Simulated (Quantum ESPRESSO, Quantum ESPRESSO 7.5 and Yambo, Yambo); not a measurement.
# Excitons of InS (GaSe-type monolayer) on ever denser meshes

Wanted: excitons and ε₂ of InS (GaSe-type monolayer), with cost.

Method: PBE and many-body steps on it, plane waves, in Quantum ESPRESSO 7.5 and Yambo 5.3.0.

## 1. The structure

The cell holds 4 atoms: 2 In and 2 S. Cell: a = 3.925 Å, b = 3.925 Å, c = 19.000 Å, α = 90.0°, β = 90.0°, γ = 120.0°. Vacuum lies along c.

The structure was relaxed with PBE. The runs that relaxed it are not among those shown.

## 2. Empty states on the mesh, 6×6×1 mesh, 98 bands

This step: Quantum ESPRESSO 7.5; DFT, PBE, plane waves, norm-conserving pseudopotentials.

The sums over transitions need many empty states on a uniform mesh; this step solves for them.

The input, pw.in:

```
&control
  calculation = 'nscf'
  prefix = 'x'
  outdir = 'o'
  pseudo_dir = 'pseudo'
/
&system
  ibrav = 0
  nat = 4
  ntyp = 2
  ecutwfc = 80.0
  nbnd = 98
  force_symmorphic = .true.
/
&electrons
  conv_thr = 1e-9
  electron_maxstep = 80
  diago_full_acc = .true.
  diago_thr_init = 5e-6
/
ATOMIC_SPECIES
  In 114.82 In.upf
  S 32.06 S.upf
CELL_PARAMETERS angstrom
  3.9248451549 0.0000000003 0.0000000000
  -1.9624225777 3.3990156099 0.0000000000
  0.0000000000 0.0000000000 19.0000000000
ATOMIC_POSITIONS crystal
  In 0.3333333333 0.6666666667 0.5743612420
  In 0.3333333333 0.6666666667 0.4256387580
  S 0.6666666667 0.3333333333 0.6362029733
  S 0.6666666667 0.3333333333 0.3637970267
K_POINTS automatic
  6 6 1 0 0 0
```

Run with:

```bash
$ OMP_NUM_THREADS=1 mpirun -n 8 pw.x -nk 4 -in pw.in > pw.out
```

Log:

```text
Program PWSCF v.7.5 starts

     This program is part of the open-source Quantum ESPRESSO suite
     for quantum simulation of materials; please cite
         "P. Giannozzi et al., J. Phys.:Condens. Matter 21 395502 (2009);
         "P. Giannozzi et al., J. Phys.:Condens. Matter 29 465901 (2017);
         "P. Giannozzi et al., J. Chem. Phys. 152 154105 (2020);
     in publications or presentations arising from this work. More details at

     Atomic positions and unit cell read from directory:
     o/x.save/

     Message from routine setup:
[...]
-115.3765-115.3752 -73.8624 -73.8622 -73.8609 -73.8606 -73.8390 -73.8190
[...]
21.0197  21.1758  21.5765  21.9319  22.3866  23.2646  23.3062  23.5510
    23.7676  23.8564  23.9039  24.1472  24.2643  24.3562  24.5934  24.8214
    25.0032  25.3967

          k = 0.0000-0.5774 0.0000 ( 20692 PWs)   bands (ev):

     [... further k-points ...]

     highest occupied, lowest unoccupied level (ev):    -0.7646    0.8802

     XML data file, pseudopotentials, collected wavefunctions

=------------------------------------------------------------------------------=
   JOB DONE.
=------------------------------------------------------------------------------=
```

Run time: 23 s. Hardware: 8 MPI ranks of Arm Neoverse V1, shared host; peak memory 1.2 GiB; 3.1 min of CPU time.

This step gave:

- gap: 1.645 eV
- k of the valence top: 0, 0.1667, 0
- k of the conduction bottom: 0, 0, 0
- least direct gap: 1.728 eV
- k points computed: 7
- lowest point of the top converged band, above the valence top: 24.99 eV

On this mesh the gap is 1.645 eV.

The density comes from a self-consistent run that is not shown.

## 3. Conversion and set-up

This step: Yambo 5.3.0; conversion and set-up on PBE, plane waves, norm-conserving pseudopotentials.

The states are converted to the many-body program's format and the q mesh is built.

Run with:

```bash
$ (cd o/x.save; p2y > p2y.log; mv SAVE ../..); yambo > setup.log
```

Log:

```text
 Yambo, version 5.3.0

 [02] CORE Variables Setup
 =========================

  [02.01] Unit cells
  ==================

  Cell kind             :  HCP
  Atoms in the cell     :  In  S
  number of In atoms    :  2
  number of S  atoms    :  2

  List of atomic masses
  Mass of In    :  114.8200
  Mass of S     :  32.06000

  List of atomic coordinates    : [cc]
  In1       : -0.68580E-09   4.2821       20.622      order 1
  In2       : -0.68580E-09   4.2821       15.282      order 2
  S1       :   3.70844   2.14107  22.84274  order 3
[...]
BZ  Q-points                                      :   36

 K/Q-points units:
 rlu = crystal or reduced units; cc = cartesian coordinates; iku = interal k-units

 Q [1]          [rlu]:  0.000000  0.000000  0.000000
 Q [2]          [rlu]:  0.14337E-17  0.16667       0.0000
 Q [3]          [rlu]:  0.28675E-17  0.33333       0.0000
 Q [4]          [rlu]: -0.43012E-17 -0.50000       0.0000
 Q [5]          [rlu]:  0.166667  0.166667  0.000000
 Q [6]          [rlu]:  0.166667  0.333333  0.000000
 Q [7]          [rlu]:  0.333333  0.333333  0.000000

  [03.01] X indexes
  =================

   [03.01.01] Sigma indexes
   ========================

 [06] Game Over & Game summary
```

## 4. Screening and self-energy, 6×6×1 mesh, 98 bands, screening to 88.4 eV

Now the one-shot GW correction: screening in the RPA, then the self-energy of the levels asked for.

This step: G0W0 on PBE, plane waves, norm-conserving pseudopotentials.

The input, gw1.in:

```
HF_and_locXC
gw0
dyson
ppa
em1d
rim_cut
rim_w
RandQpts= 3000000
RandGvec= 100 RL
CUTGeo= "slab z"
RandGvecW= 9 RL
EXXRLvcs= 80 Ry
VXCRLvcs= 320 Ry
Chimod= "HARTREE"
% BndsRnXp
 1 | 98 |
%
NGsBlkXp= 6.5 Ry
% LongDrXp
 1 | 1 | 0 |
%
% GbndRnge
 1 | 98 |
%
DysSolver= "n"
ExtendOut
PPAPntXp= 27.21138 eV
% QPkrange
 2 | 2 | 26 | 29 |
 1 | 1 | 26 | 29 |
%
```

Run with:

```bash
$ OMP_NUM_THREADS=2 mpirun -n 4 yambo -F gw1.in -J gw1 -C gw1 > gw1.log
```

Log:

```text
 Yambo, version 5.3.0

 [02] CORE Variables Setup
 =========================

  [... cell, symmetries and grids as in the set-up ...]

  [02.05] Energies & Occupations
  ==============================

  [X] === General ===
  [X] Electronic Temperature                        :  0.000000  0.000000 [eV K]
  [X] Bosonic    Temperature                        :  0.000000  0.000000 [eV K]
  [X] Finite Temperature mode                       : no
  [X] El. density                                   :  0.21304E+24 [cm-3]
[...]
Sc bands terminator                              : no
  Sx RL components                                 :  20671

  QP @ state[ 1 ] K range                          :  1  2
  QP @ state[ 1 ] b range                          :  26  29
  GF energies kind                                 : Perdew, Burke & Ernzerhof(X)+Perdew, Burke & Ernzerhof(C)
  GF WF`s kind                                     : Perdew, Burke & Ernzerhof(X)+Perdew, Burke & Ernzerhof(C)
  Xs energies kind                                 : Perdew, Burke & Ernzerhof(X)+Perdew, Burke & Ernzerhof(C)
  Xs WF`s kind                                     : Perdew, Burke & Ernzerhof(X)+Perdew, Burke & Ernzerhof(C)

 [14] Game Over & Game summary
```

This step gave:

| Quantity | Value |
| --- | --- |
| G0W0 gap on the points computed | 3.251 eV |
| starting gap on the mesh | 1.645 eV |
| k of the valence top | 0, 0.1667, 0 |
| k of the conduction bottom | 0, 0, 0 |
| least direct G0W0 gap on the computed points | 3.356 eV |

The gap on the mesh goes from 1.64 eV to 3.25 eV, a correction of +1.61 eV.

The gap opens by 1.606 eV; the next steps shift the empty bands rigidly by 1.628 eV, the correction at the start's least direct gap. The exciton steps add spin-orbit coupling, which this shift does not hold.

## 5. Empty states on the mesh, 6×6×1 mesh, 114 bands

This step: Quantum ESPRESSO 7.5; DFT, PBE with spin-orbit coupling, plane waves, norm-conserving pseudopotentials.

Edit pw.in of step 2 so:

```diff
@@ -11,4 +11,6 @@
   ecutwfc = 80.0
-  nbnd = 98
+  nbnd = 114
   force_symmorphic = .true.
+  noncolin = .true.
+  lspinorb = .true.
 /
```

Run with:

```bash
$ OMP_NUM_THREADS=1 mpirun -n 8 pw.x -nk 4 -in pw.in > pw.out
```

Log:

```text
[banner, memory and clock lines left out]
Program PWSCF v.7.5 starts

     Atomic positions and unit cell read from directory:
     o/x.save/

     Message from routine setup:
     using ibrav=0 with symmetry is DISCOURAGED, use correct ibrav instead

     bravais-lattice index     =            0
     lattice parameter (alat)  =       7.4169  a.u.
     unit-cell volume          =    1710.5111 (a.u.)^3
     number of atoms/cell      =            4
     number of atomic types    =            2
     number of electrons       =        54.00
[...]
[... 3 further rows ...]
[...]
15.0632  15.0633

          k =-0.0000 0.3849 0.0000 ( 20650 PWs)   bands (ev):

  -115.2824-115.2824-115.2811-115.2811 -78.3892 -78.3892 -78.3849 -78.3849
[...]
7.6374   7.6374   7.7705   7.7705   8.4484   8.4484   8.7391   8.7391
     [... 3 further rows ...]
    14.3430  14.3430  14.4376  14.4376  14.5010  14.5010  15.0323  15.0324
    15.1854  15.1855

          k = 0.0000-0.5774 0.0000 ( 20692 PWs)   bands (ev):

     [... further k-points ...]

     highest occupied, lowest unoccupied level (ev):    -0.7616    0.8853

     XML data file, pseudopotentials, collected wavefunctions
```

Run time: 54 s. Hardware: 8 MPI ranks; peak memory 2.3 GiB; 7.2 min of CPU time.

This step gave:

- gap: 1.647 eV
- k of the valence top: 0, 0.1667, 0
- k of the conduction bottom: 0, 0, 0
- least direct gap: 1.727 eV
- k points computed: 7
- lowest point of the top converged band, above the valence top: 15.26 eV

On this mesh the gap is 1.647 eV.

The density comes from a self-consistent run that is not shown, made with spin-orbit coupling and fully relativistic files.

## 6. Conversion and set-up

This step: Yambo 5.3.0; conversion and set-up on PBE with spin-orbit coupling, plane waves, norm-conserving pseudopotentials.

Run with:

```bash
$ (cd o/x.save; p2y > p2y.log; mv SAVE ../..); yambo > setup.log
```

Log:

```text
 Yambo, version 5.3.0

 [02] CORE Variables Setup
 =========================

  [02.01] Unit cells
  ==================

  Cell kind             :  HCP
  Atoms in the cell     :  In  S
  number of In atoms    :  2
  number of S  atoms    :  2

  List of atomic masses
  Mass of In    :  114.8200
  Mass of S     :  32.06000

  List of atomic coordinates    : [cc]
  In1       : -0.68580E-09   4.2821       20.622      order 1
  In2       : -0.68580E-09   4.2821       15.282      order 2
  S1       :   3.70844   2.14107  22.84274  order 3
[...]
BZ  Q-points                                      :   36

 K/Q-points units:
 rlu = crystal or reduced units; cc = cartesian coordinates; iku = interal k-units

 Q [1]          [rlu]:  0.000000  0.000000  0.000000
 Q [2]          [rlu]:  0.14337E-17  0.16667       0.0000
 Q [3]          [rlu]:  0.28675E-17  0.33333       0.0000
 Q [4]          [rlu]: -0.43012E-17 -0.50000       0.0000
 Q [5]          [rlu]:  0.166667  0.166667  0.000000
 Q [6]          [rlu]:  0.166667  0.333333  0.000000
 Q [7]          [rlu]:  0.333333  0.333333  0.000000

  [03.01] X indexes
  =================

   [03.01.01] Sigma indexes
   ========================

 [06] Game Over & Game summary
```

(Part 1 of 3 ends here.)

[Paths, hosts, dates, memory and timing lines, banners, echoed tables and standing remarks are left out of the program output.]

[Logs are printed without paths, hosts, clocks, repeated set-up lines and the standing remarks that a program may print on its own settings, such as how far it seeks lower states.]

[Runs of the session that timed out or met a known fault of the program may be left out.]

[Hosts, paths, dates, database ids (printed as entryN), source tags and the programs' standing remarks are cut or masked in the printed files.]
